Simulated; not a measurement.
# ZrSe2 (1T sheet): Hubbard U and Hund's J by constrained RPA, part 2 of 2

Wanted: the parameters of a Hubbard-Kanamori model for ZrSe2 (1T sheet).

Non-magnetic PBE, then constrained RPA, plane waves, PAW.

So far. Step 2 (PBE bands and orbital weights): The gap is indirect, with the least direct gap 0.60 eV higher. Step 3 (Constrained RPA: Zr t2g, bands c1 to c3, 6×6×1 mesh …): On the Zr t2g shell, screening brings the on-site interaction from 9.2 eV down to U = 2.01 eV.

**4. Constrained RPA: Zr t2g + anion p, bands v6 to c3, 6×6×1 mesh, medium accuracy**

Level of this step: constrained RPA on PBE, plane waves, PAW.

input.yaml reads:

```yaml
crystal:
  lattice:
    - [0.0, 2.69193019, 2.69193019]
    - [2.69193019, -2.69193019, 0.0]
    - [17.28985399, 17.28985399, -17.28985399]
  atoms:
    - { symbol: Zr, position: [0.0, 0.0, 0.3184544851] }
    - { symbol: Se, position: [0.3333333333, 0.6666666667, 0.3711172951] }
    - { symbol: Se, position: [0.6666666667, 0.3333333333, 0.265791675] }
  periodic: [true, true, false]
kpoints:
  mp_grid: { grid: [6, 6, 1] }
hamiltonian:
  xc: pbe
scf:
  occupations: { method: gaussian, width: 0.08 }
  n_extra_bands: 19
  max_iter: 150
  lower_state_search: "off"
output:
  crpa:
    kmesh: [6, 6, 1]
    target_bands: [v6, c3]
    projections:
      - { species: Zr, l: d, shell: 4, orbitals: [dxz, dyz, dxy] }
      - { species: Se, l: p, shell: 4 }
  local_orbitals:
    kmesh: [12, 12, 1]
    orbitals:
      - { species: Zr, l: d, shell: 4, orbitals: [dxz, dyz, dxy] }
      - { species: Se, l: p, shell: 4 }
    window: { bands: [v6, c3] }
    seedname: lo
```

On the command line:

```bash
> dft run input.yaml --threads 8 --pin off --max-ram 14745MiB --backend cpu --events-out ev --progress --plain --runs-dir out
```

Numbers of over 12 decimals in the logs are rounded to 6 here.

The program printed:

```text
[...]
Crystal: 3 atoms, lattice volume = 375.872 Å³
Basis set: ecut = 420 eV, 7313 PW (Γ)
Bands: 41, of which v1, the nominal top of the filled ones, is band 22 counted from 1 (21 counted from 0)
Symmetry: 12 space group operations
[...]
k-points: 7 of 36
[...]
SCF iter   1: F=—  HF=-15126.048903 eV  |F-HF|=—  |Δ(HF+E_count)|=         —  Δρ=5.65e-4  dr2=2.62e-3  ethr=1.77e-3  ⟨swp⟩=9.4  Hψ=1802  notcnv=0  defer=50
[...]
SCF iter   6: F=-15126.043792 eV  HF=-15126.043792 eV  |F-HF|=2.04e-8  |Δ(HF+E_count)|=   1.34e-6  Δρ=3.20e-6  dr2=7.74e-8  ethr=2.27e-10  ⟨swp⟩=20.1  Hψ=2402  notcnv=0
SCF 1 converged in 6 iterations: F = -15126.043792 eV  dr2 = 7.74e-8
[...]
cRPA screening: q 1/36
cRPA screening: q 2/36
cRPA screening: q 6/36 (q-point 3)
cRPA screening: q 10/36 (q-point 4)
cRPA screening: q 12/36 (q-point 8)
cRPA screening: q 14/36 (q-point 9)
cRPA screening: q 18/36 (q-point 10)
cRPA screening: q 22/36 (q-point 11)
cRPA screening: q 26/36 (q-point 12)
cRPA screening: q 28/36 (q-point 15)
cRPA screening: q 30/36 (q-point 16)
cRPA screening: q 34/36 (q-point 17)
cRPA screening: q 36/36 (q-point 22)
SCF converged after 6 iterations
Free energy (F): -15126.043792 eV
[...]
Internal energy: -15126.043792 eV  (E = F + TS)
E sigma→0 (E₀):  -15126.043792 eV
Entropy (-TS):   -0.000000 eV (-0.000 meV/atom)
Fermi energy:    -5.381155 eV
[...]
--- Band table (eV; the first three rows and the last of 7) ---
  k-point 0: bands = [... 18 lower, -8.1291, -6.7183, -5.6386, -5.6386, -4.5193, -4.5193, -3.9119, -1.1440, ... 15 higher]
  k-point 1: bands = [... 18 lower, -8.0156, -7.2052, -6.3100, -6.2913, -4.5480, -3.7891, -3.4398, -2.0355, ... 15 higher]
  k-point 2: bands = [... 18 lower, -8.2660, -7.9656, -6.7389, -6.6969, -4.9500, -3.2271, -2.9478, -1.4086, ... 15 higher]
  k-point 6: bands = [... 18 lower, -9.0139, -7.7044, -7.7044, -7.5640, -3.8079, -3.2079, -3.2079, -1.2602, ... 15 higher]
  the weakly bound empty levels are not read free of the cell's end (no_gap_told)
[...]
χ-basis size per q: N_G = 1338..1389
[...]
Each shell's averages of U are screened by what lies outside the whole window alone: parameters of one model of all the shells.
    Site 0, 4D, 3 of 5 d orbitals (Wannier functions 1, 2, 3; wannier90's mr 2, 3, 5):
      screened: U = 4.6211 eV, U' = 3.9255 eV, J = 0.3379 eV
      screened, to within: U = 1.2e-2 eV, U' = 1.2e-2 eV, J = 6.3e-4 eV
      bare: V = 11.3301 eV, V' = 10.4074 eV, J = 0.4457 eV
    Site 1, 4P, 3 of 3 p orbitals (Wannier functions 4, 5, 6; wannier90's mr 1, 2, 3):
      screened: U = 4.8698 eV, U' = 3.9794 eV, J = 0.3470 eV
      screened, to within: U = 1.3e-2 eV, U' = 1.3e-2 eV, J = 1.2e-3 eV
      bare: V = 10.6918 eV, V' = 9.2570 eV, J = 0.5419 eV
    Site 2, 4P, 3 of 3 p orbitals (Wannier functions 7, 8, 9; wannier90's mr 1, 2, 3):
      screened: U = 4.8698 eV, U' = 3.9794 eV, J = 0.3470 eV
      screened, to within: U = 1.3e-2 eV, U' = 1.3e-2 eV, J = 1.2e-3 eV
      bare: V = 10.6918 eV, V' = 9.2570 eV, J = 0.5419 eV
[...]
```

Wall time 4.9 min (8 threads of Arm Neoverse V2, shared host); peak memory 3.3 GiB; 37 min of CPU time.

This step gave:

```
U                                                 : 4.621 eV
U prime (inter-orbital)                           : 3.926 eV
J                                                 : 0.3379 eV
bare V                                            : 11.33 eV
bare J                                            : 0.4457 eV
stated bound on U                                 : 0.01188 eV
U over bare V                                     : 0.4079
electrons in the window                           : 12
head of the constrained inverse dielectric matrix : 0.7185
least eigenvalue of the projection's overlap      : 0.4806
target functions                                  : 9
bands in the sums                                 : 50
r.m.s. miss of the model bands                    : 5.03e-4 eV
width of the target bands                         : 7.311 eV
weight of the projected orbitals in the window    : 0.9517
```

On the Zr t2g shell, screening brings the on-site interaction from 11.3 eV down to U = 4.62 eV.

Kanamori averages over each shell's functions. Crpa shells, by row:

```tsv
site	element	shell	orbitals	U (eV)	U' (eV)	J (eV)	bare V (eV)	bare V' (eV)	bare J (eV)	bound on U (eV)
1	Zr	4D	3	4.621	3.926	0.3379	11.33	10.41	0.4457	0.01188
2	Se	4P	3	4.87	3.979	0.347	10.69	9.257	0.5419	0.01274
3	Se	4P	3	4.87	3.979	0.347	10.69	9.257	0.5419	0.01274
```

Projected local orbitals of the target window. The electronic bands at the labelled points (eV, zero at the Fermi level; v1 is the highest filled band, c1 the lowest empty one):

```tsv
point	v4	v3	v2	v1	c1	c2	c3
Γ	-2.75	-1.34	-0.26	-0.26	0.86	0.86	1.47
halfway	-2.71	-2.57	-1.20	-1.00	0.62	1.95	2.22
M	-2.74	-2.67	-1.71	-1.30	0.26	2.31	2.65
halfway	-2.68	-2.58	-2.28	-1.79	1.01	2.29	2.40
K	-3.63	-2.32	-2.32	-2.18	1.57	2.17	2.17
halfway	-3.02	-2.33	-1.94	-1.03	1.17	1.55	2.48
Γ	-2.75	-1.34	-0.26	-0.26	0.86	0.86	1.47
```

The same for Kohn-Sham, solved directly:

```tsv
point	v4	v3	v2	v1	c1	c2	c3
Γ	-2.75	-1.34	-0.26	-0.26	0.86	0.86	1.47
M	-2.74	-2.67	-1.71	-1.30	0.26	2.31	2.65
K	-3.63	-2.32	-2.32	-2.18	1.57	2.17	2.17
Γ	-2.75	-1.34	-0.26	-0.26	0.86	0.86	1.47
```

The first set of electronic bands as a text plot (rows in eV, shown from -4.7 to 1.5 only):

```
    1.3 |+  ++                       +++     +++++++  +++++     +
    1.1 | ++                       ++               ++++++++++++
    0.8 |+++++++++                +                          ++++
    0.6 |         ++++         +++
    0.3 |             +++++++++
    0.1 |
   -0.2 |*                                                      *
   -0.4 | **                                                 ***
   -0.7 |   **                                             **
   -1.0 |   ********                                *********
   -1.2 |*****    ************                    **     ********
   -1.5 |             **      **               ***    ***
   -1.7 |     **        ************         **          **
   -2.0 |                         * ****   **       **
   -2.2 |       **                 *    *****     *******
   -2.5 |       ********           *****   *********
   -2.7 |*******  **  ***************          ***    ***********
   -3.0 |   **      **               *       **   ****     **
   -3.3 |     ****          ****      **   **            **
   -3.5 |         **********    *************************
   -3.8 |       ******                  ***       **  *****
   -4.0 |   ****      **             ***   *******         **
   -4.3 |***                       **                        ****
   -4.5 |               ***********
         Γ                   M           K                      Γ
```

Onsite levels, by row:

```tsv
orbital	level less Fermi level (eV)
Zr1 dxz	0.8059
Zr1 dyz	0.8059
Zr1 dxy	0.8059
Se2 pz	-2.171
Se2 px	-2.171
Se2 py	-2.171
Se3 pz	-2.171
Se3 px	-2.171
Se3 py	-2.171
```

Largest distinct elements between sites. Hoppings, by row:

```tsv
from	to	cell	distance (Å)	t (eV)
Se3 py	Zr1 dyz	0 0 0	2.705	-0.9042
Se2 pz	Se3 pz	1 1 0	5.41	0.6685
Zr1 dxy	Zr1 dxy	0 1 0	3.807	-0.5388
Se3 py	Se2 py	1 0 0	3.844	0.2182
Se2 py	Se2 py	0 -1 0	3.807	0.1865
Zr1 dxz	Zr1 dxz	-1 0 0	3.807	0.1498
Se3 pz	Se3 px	1 1 0	3.807	0.145
Zr1 dxy	Zr1 dxz	-1 0 0	3.807	0.1369
Se2 py	Se2 px	0 1 0	3.807	-0.1181
Zr1 dxz	Se3 pz	1 1 0	6.025	-0.0906
Se2 px	Se3 px	-1 1 0	5.41	-0.0897
Zr1 dxz	Se2 py	1 0 0	4.67	0.0889
```

**5. The windows together**

Times are wall times on 8 threads of Arm Neoverse V2, shared host, good to a factor of about two.

```tsv
target	bands	functions	width (eV)	bare V (eV)	U (eV)	U′ (eV)	J (eV)	U/V	time
Zr t2g	c1–c3	3	2.39	9.21	2.01	1.53	0.23	0.22	1.7 min
Zr t2g + anion p	v6–c3	9	7.31	11.33	4.62	3.93	0.34	0.41	4.9 min
```

**6. Results**

* Zr t2g: U 2.01 eV, U′ 1.53 eV, J 0.23 eV, bare V 9.2 eV
* Zr t2g + anion p: U 4.62 eV, U′ 3.93 eV, J 0.34 eV, bare V 11.3 eV
* method: constrained RPA on non-magnetic PBE, 6×6×1 mesh, static; search for lower states off

What this shows: For Zr t2g, screening cuts the on-site interaction from 9.21 eV to 2.01 eV. U − 2J differs from U′ by +0.02 eV, so the Kanamori relation holds well. U is 0.84 times the width of the target bands. With the window Zr t2g + anion p U becomes 4.62 eV and the bare V 11.33 eV, so U/V goes from 0.22 to 0.41. The window Zr t2g is empty, so it holds no transition to leave out and its U is the fully screened RPA value. The parent state is non-magnetic and the interaction static (zero frequency); U depends on the window and the orbitals, so it belongs to this model alone. A window that holds the anion p bands defines a model with explicit ligands; its U belongs to that model and is not the U of DFT+U.

[Paths, hosts, dates, memory and timing lines, banners, echoed tables and standing remarks are left out of the program output.]

[Logs are printed without paths, hosts, clocks, repeated set-up lines and the standing remarks that a program may print on its own settings, such as how far it seeks lower states.]

[Runs of the session that timed out or met a known fault of the program may be left out.]

[Hosts, paths, dates, database ids (printed as entryN), source tags and the programs' standing remarks are cut or masked in the printed files.]
